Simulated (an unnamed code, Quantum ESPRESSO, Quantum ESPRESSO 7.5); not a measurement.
**Evanescent states of SrTiO3, cubic perovskite type, lattice constant set to 3.726 Å**

How good a tunnel barrier is SrTiO3, cubic perovskite type, lattice constant set to 3.726 Å?

Main program and level: Quantum ESPRESSO 7.5; plane-wave DFT, LDA, PseudoDojo norm-conserving pseudopotentials (cross-check by the unnamed code with PAW datasets).

**1. The starting structure**

Symmetry: Pm-3m, No. 221, cubic system. Conventional cell: a = 3.726 Å, b = 3.726 Å, c = 3.726 Å, α = 90.00°, β = 90.00°, γ = 90.00°. Nearest to Sr lie 12 O at 2.63 Å. Nearest to O lie 2 Ti at 1.86 Å and 4 Sr at 2.63 Å. Nearest to Ti lie 6 O at 1.86 Å. Farther neighbours and most contacts between anions are not listed.

Coordinates:

```cif
data_structure
_symmetry_space_group_name_H-M 'P 1'
_symmetry_Int_Tables_number 1
_cell_length_a 3.7260
_cell_length_b 3.7260
_cell_length_c 3.7260
_cell_angle_alpha 90.000
_cell_angle_beta 90.000
_cell_angle_gamma 90.000
_cell_volume 51.73
loop_
_atom_site_label
_atom_site_type_symbol
_atom_site_fract_x
_atom_site_fract_y
_atom_site_fract_z
_atom_site_occupancy
Sr1 Sr 0.00000 0.00000 0.00000 1
O2 O 0.50000 0.50000 0.00000 1
Ti3 Ti 0.50000 0.50000 0.50000 1
O4 O 0.50000 0.00000 0.50000 1
O5 O 0.00000 0.50000 0.50000 1
```

**2. Self-consistent run**

pwcond needs a cell whose third axis lies along the current and stands perpendicular to the other two.

Contents of scf.in:

```
&control
  prefix = 'scf'
  outdir = './out'
  pseudo_dir = './pseudo'
  calculation = 'scf'
  tprnfor = .true.
/
&system
  ibrav = 0
  nat = 5
  ntyp = 3
  ecutwfc = 76
  ecutrho = 304
  occupations = 'fixed'
  nbnd = 24
/
&electrons
  conv_thr = 1e-09
  mixing_beta = 0.6
  electron_maxstep = 120
/
ATOMIC_SPECIES
  Sr  87.6200  Sr.dojo-sr-lda-0.4.1-standard.upf
  O   15.9990  O.dojo-sr-lda-0.4.1-standard.upf
  Ti  47.8670  Ti.dojo-sr-lda-0.4.1-standard.upf
CELL_PARAMETERS angstrom
  3.72600000000000 0.00000000000000 0.00000000000000
  0.00000000000000 3.72600000000000 0.00000000000000
  0.00000000000000 0.00000000000000 3.72600000000000
ATOMIC_POSITIONS crystal
  Sr  0.000000000000 0.000000000000 0.000000000000
  O   0.500000000000 0.500000000000 0.000000000000
  Ti  0.500000000000 0.500000000000 0.500000000000
  O   0.500000000000 0.000000000000 0.500000000000
  O   0.000000000000 0.500000000000 0.500000000000
K_POINTS automatic
  6 6 6 0 0 0
```

Run with:

```bash
$ OMP_NUM_THREADS=1 mpirun -n 2 pw.x -nk 2 -in scf.in > scf.out
```

The program printed:

```text
Program PWSCF v.7.5 starts
[citation notice left out]

     Parallel version (MPI & OpenMP), running on       2 processor cores
     Number of MPI processes:                 2
     Threads/MPI process:                     1

     MPI processes distributed on     1 nodes
[...]
Current dimensions of program PWSCF are:
     Max number of different atomic species (ntypx) = 10
     Max number of k-points (npk) =  40000
     Max angular momentum in pseudopotentials (lmaxx) =  4
     Message from routine setup:
     using ibrav=0 with symmetry is DISCOURAGED, use correct ibrav instead

     K-points division:     npool     =       2
     Subspace diagonalization in iterative solution of the eigenvalue problem:
     a serial algorithm will be used

     G-vector sticks info
     --------------------
     sticks:   dense  smooth     PW     G-vecs:    dense   smooth      PW
     Sum        1201    1201    357                31343    31343    5041

     Using Slab Decomposition

     bravais-lattice index     =            0
     lattice parameter (alat)  =       7.0411  a.u.
     unit-cell volume          =     349.0801 (a.u.)^3
     number of atoms/cell      =            5
     number of atomic types    =            3
     number of electrons       =        40.00
     number of Kohn-Sham states=           24
     kinetic-energy cutoff     =      76.0000  Ry
     charge density cutoff     =     304.0000  Ry
     scf convergence threshold =      1.0E-09
     mixing beta               =       0.6000
     number of iterations used =            8  plain     mixing
     Exchange-correlation= SLA  PW   NOGX NOGC
                           (   1   4   0   0   0   0   0)

     celldm(1)=   7.041120  celldm(2)=   0.000000  celldm(3)=   0.000000
     celldm(4)=   0.000000  celldm(5)=   0.000000  celldm(6)=   0.000000

     crystal axes: (cart. coord. in units of alat)
               a(1) = (   1.000000   0.000000   0.000000 )
               a(2) = (   0.000000   1.000000   0.000000 )
               a(3) = (   0.000000   0.000000   1.000000 )

     reciprocal axes: (cart. coord. in units 2 pi/alat)
               b(1) = (  1.000000  0.000000  0.000000 )
               b(2) = (  0.000000  1.000000  0.000000 )
               b(3) = (  0.000000  0.000000  1.000000 )

     PseudoPot. # 1 for Sr read from file:
     ./pseudo/Sr.dojo-sr-lda-0.4.1-standard.upf
     Pseudo is Norm-conserving + core correction, Zval = 10.0
     Generated using ONCVPSP code by D. R. Hamann
     Using radial grid of 1812 points,  6 beta functions with:
                l(1) =   0
                l(2) =   0
                l(3) =   1
                l(4) =   1
                l(5) =   2
                l(6) =   2

     PseudoPot. # 2 for O  read from file:
     ./pseudo/O.dojo-sr-lda-0.4.1-standard.upf
     Pseudo is Norm-conserving + core correction, Zval =  6.0
     Generated using ONCVPSP code by D. R. Hamann
     Using radial grid of  926 points,  5 beta functions with:
                l(1) =   0
                l(2) =   0
                l(3) =   1
                l(4) =   1
                l(5) =   2

     PseudoPot. # 3 for Ti read from file:
     ./pseudo/Ti.dojo-sr-lda-0.4.1-standard.upf
     Pseudo is Norm-conserving + core correction, Zval = 12.0
     Generated using ONCVPSP code by D. R. Hamann
     Using radial grid of 1568 points,  6 beta functions with:
                l(1) =   0
                l(2) =   0
                l(3) =   1
                l(4) =   1
                l(5) =   2
                l(6) =   2

     atomic species   valence    mass     pseudopotential
     Sr               10.00    87.62000     Sr( 1.00)
     O                 6.00    15.99900     O ( 1.00)
     Ti               12.00    47.86700     Ti( 1.00)

     48 Sym. Ops., with inversion, found

   Cartesian axes

     site n.     atom                  positions (alat units)
         1        Sr     tau(   1) = (   0.0000000   0.0000000   0.0000000  )
         2        O      tau(   2) = (   0.5000000   0.5000000   0.0000000  )
         3        Ti     tau(   3) = (   0.5000000   0.5000000   0.5000000  )
         4        O      tau(   4) = (   0.5000000   0.0000000   0.5000000  )
         5        O      tau(   5) = (   0.0000000   0.5000000   0.5000000  )

     number of k points=    20
                       cart. coord. in units 2pi/alat
        k(    1) = (   0.0000000   0.0000000   0.0000000), wk =   0.0092593
        k(    2) = (   0.0000000   0.0000000   0.1666667), wk =   0.0555556
        k(    3) = (   0.0000000   0.0000000   0.3333333), wk =   0.0555556
        k(    4) = (   0.0000000   0.0000000  -0.5000000), wk =   0.0277778
        k(    5) = (   0.0000000   0.1666667   0.1666667), wk =   0.1111111
        k(    6) = (   0.0000000   0.1666667   0.3333333), wk =   0.2222222
        k(    7) = (   0.0000000   0.1666667  -0.5000000), wk =   0.1111111
        k(    8) = (   0.0000000   0.3333333   0.3333333), wk =   0.1111111
        k(    9) = (   0.0000000   0.3333333  -0.5000000), wk =   0.1111111
        k(   10) = (   0.0000000  -0.5000000  -0.5000000), wk =   0.0277778
[...]
k(   20) = (  -0.5000000  -0.5000000  -0.5000000), wk =   0.0092593

     Dense  grid:    31343 G-vectors     FFT dimensions: (  40,  40,  40)

     Estimated max dynamical RAM per process >      49.60 MB

     Estimated total dynamical RAM >      91.54 MB

     Check: negative core charge=   -0.000002

     Initial potential from superposition of free atoms

     starting charge      39.9915, renormalised to      40.0000
     Starting wfcs are   27 randomized atomic wfcs

     total cpu time spent up to now is        0.9 secs

     per-process dynamical memory:    39.4 Mb

     Self-consistent Calculation

     iteration #  1     ecut=    76.00 Ry     beta= 0.60
     Davidson diagonalization with overlap
     ethr =  1.00E-02,  avg # of iterations =  2.0

     total cpu time spent up to now is        1.4 secs

     total energy              =    -286.23296292 Ry
     estimated scf accuracy    <       1.62188772 Ry

     iteration #  2     ecut=    76.00 Ry     beta= 0.60
[...]
total energy              =    -285.95104302 Ry
     estimated scf accuracy    <       4.84688420 Ry

     iteration #  3     ecut=    76.00 Ry     beta= 0.60
[...]
total energy              =    -286.99386093 Ry
     estimated scf accuracy    <       0.18890795 Ry

     iteration #  4     ecut=    76.00 Ry     beta= 0.60
[...]
total energy              =    -286.97086956 Ry
     estimated scf accuracy    <       0.07044436 Ry

     iteration #  5     ecut=    76.00 Ry     beta= 0.60
[...]
total energy              =    -286.99255064 Ry
     estimated scf accuracy    <       0.01115627 Ry

     iteration #  6     ecut=    76.00 Ry     beta= 0.60
[...]
total energy              =    -286.99255551 Ry
     estimated scf accuracy    <       0.00196557 Ry

     iteration #  7     ecut=    76.00 Ry     beta= 0.60
[...]
total energy              =    -286.99306142 Ry
     estimated scf accuracy    <       0.00001662 Ry

     iteration #  8     ecut=    76.00 Ry     beta= 0.60
[...]
total energy              =    -286.99305125 Ry
     estimated scf accuracy    <       0.00004052 Ry

     iteration #  9     ecut=    76.00 Ry     beta= 0.60
[...]
total energy              =    -286.99306058 Ry
     estimated scf accuracy    <       0.00000278 Ry

     iteration # 10     ecut=    76.00 Ry     beta= 0.60
[...]
total energy              =    -286.99306059 Ry
     estimated scf accuracy    <       0.00000068 Ry

     iteration # 11     ecut=    76.00 Ry     beta= 0.60
[...]
total energy              =    -286.99306064 Ry
     estimated scf accuracy    <       0.00000007 Ry

     iteration # 12     ecut=    76.00 Ry     beta= 0.60
[...]
total energy              =    -286.99306066 Ry
     estimated scf accuracy    <          1.5E-09 Ry

     iteration # 13     ecut=    76.00 Ry     beta= 0.60
[...]
End of self-consistent calculation

          k = 0.0000 0.0000 0.0000 (  3887 PWs)   bands (ev):

   -43.3791 -20.3347 -20.1103 -20.1103 -20.1103  -5.7766  -4.6807  -4.6807
    -2.4203  -2.4203  -2.4203   8.9228   8.9228   8.9228  10.3465  10.3465
    10.3465  11.5598  11.5598  11.5598  13.8283  13.8283  13.8283  16.9667

          k = 0.0000 0.0000 0.1667 (  3899 PWs)   bands (ev):

   -43.3782 -20.3734 -20.1086 -20.1086 -20.0936  -5.8344  -4.6643  -4.6254
    -2.3996  -2.3996  -2.1555   8.4884   8.8555   8.8555   9.9379   9.9379
    10.0399  10.6698  11.3854  11.3854  13.8886  14.5730  14.5730  17.2389

          k = 0.0000 0.0000 0.3333 (  3896 PWs)   bands (ev):

   -43.3765 -20.4462 -20.1052 -20.1052 -20.0634  -6.0759  -4.6310  -4.2548
    -2.3577  -2.3577  -1.7168   7.5282   8.7156   8.7156   9.3061   9.3061
     9.4626   9.5179  11.1952  11.1952  14.0157  15.7905  15.7905  17.3421

          k = 0.0000 0.0000-0.5000 (  3948 PWs)   bands (ev):

   -43.3756 -20.4811 -20.1035 -20.1035 -20.0492  -6.2127  -4.6142  -3.9970
    -2.3364  -2.3364  -1.5275   6.9988   8.6436   8.6436   9.0225   9.0473
     9.0473   9.2890  11.1270  11.1270  14.0829  16.3555  16.3555  17.3565

          k = 0.0000 0.1667 0.1667 (  3908 PWs)   bands (ev):

   -43.3774 -20.3836 -20.1446 -20.1070 -20.0693  -5.7992  -4.6902  -4.5954
    -2.3771  -2.2690  -2.0659   8.1670   8.6751   8.7885   9.1823   9.6269
    10.3587  10.4368  10.9260  11.1346  14.5216  14.6983  14.9220  17.6975

          k = 0.0000 0.1667 0.3333 (  3900 PWs)   bands (ev):

   -43.3756 -20.4219 -20.1519 -20.1036 -20.0659  -5.9040  -4.6060  -4.3889
    -2.3314  -2.1922  -1.7696   7.4357   8.0751   8.5861   8.6462   9.0880
     9.6598  10.3886  10.7083  10.8710  14.6873  15.8085  15.8389  17.9057

[...]
highest occupied, lowest unoccupied level (ev):    11.7913   13.8283

!    total energy              =    -286.99306066 Ry
     estimated scf accuracy    <          6.8E-10 Ry

     The total energy is the sum of the following terms:
     one-electron contribution =     -61.07162023 Ry
     hartree contribution      =      56.18643850 Ry
     xc contribution           =     -59.39208857 Ry
     ewald contribution        =    -222.71579037 Ry

     convergence has been achieved in  13 iterations

     Forces acting on atoms (cartesian axes, Ry/au):

     atom    1 type  1   force =     0.00000000    0.00000000    0.00000000
     atom    2 type  2   force =     0.00000000    0.00000000    0.00000000
     atom    3 type  3   force =     0.00000000    0.00000000    0.00000000
     atom    4 type  2   force =     0.00000000    0.00000000    0.00000000
     atom    5 type  2   force =     0.00000000    0.00000000    0.00000000

     Total force =     0.000000     Total SCF correction =     0.000000

[...]
=------------------------------------------------------------------------------=
   JOB DONE.
=------------------------------------------------------------------------------=
```

Run time: 9.4 s. Hardware: 2 MPI ranks of Intel Xeon 6975P-C (Granite Rapids), shared host; peak memory 0.19 GiB.

Numbers from this step:

| Quantity | Value |
| --- | --- |
| free energy | -3904.7395 eV |
| valence top, on the run's zero | 11.79 eV |
| conduction bottom, on the run's zero | 13.83 eV |
| gap by band count | 2.037 eV |

The program's own clock; routines nest. Time by routine:

```
     routine  wall time (s)  calls
       PWSCF           8.71      1
   electrons            7.7      1
     c_bands           6.74     13
     cegterg           5.77    130
       h_psi           4.74    608
        fftw           3.79  19412
    vloc_psi           3.74    608
    sum_band           0.87     13
    init_run           0.84      1
      calbec           0.56    648
h_psi:calbec           0.51    608
  add_vuspsi           0.45    608
     wfcinit           0.44      1
      hinit0           0.34      1
```

The run needed 13 iterations to bring the estimated error under 1e-09 Ry.

[end of part 1 of 4]

[Logs are printed without paths, hosts, clocks, repeated set-up lines and the standing remarks that a program may print on its own settings, such as how far it seeks lower states.]

[Hosts, paths, dates, database ids (printed as entryN), source tags and the programs' standing remarks are cut or masked in the printed files.]

[Maps of the electrostatic potential energy from the unnamed code leave out the sawtooth potential of an applied field or a dipole correction, so their vacuum need not be flat; planar profiles and work functions include it.]
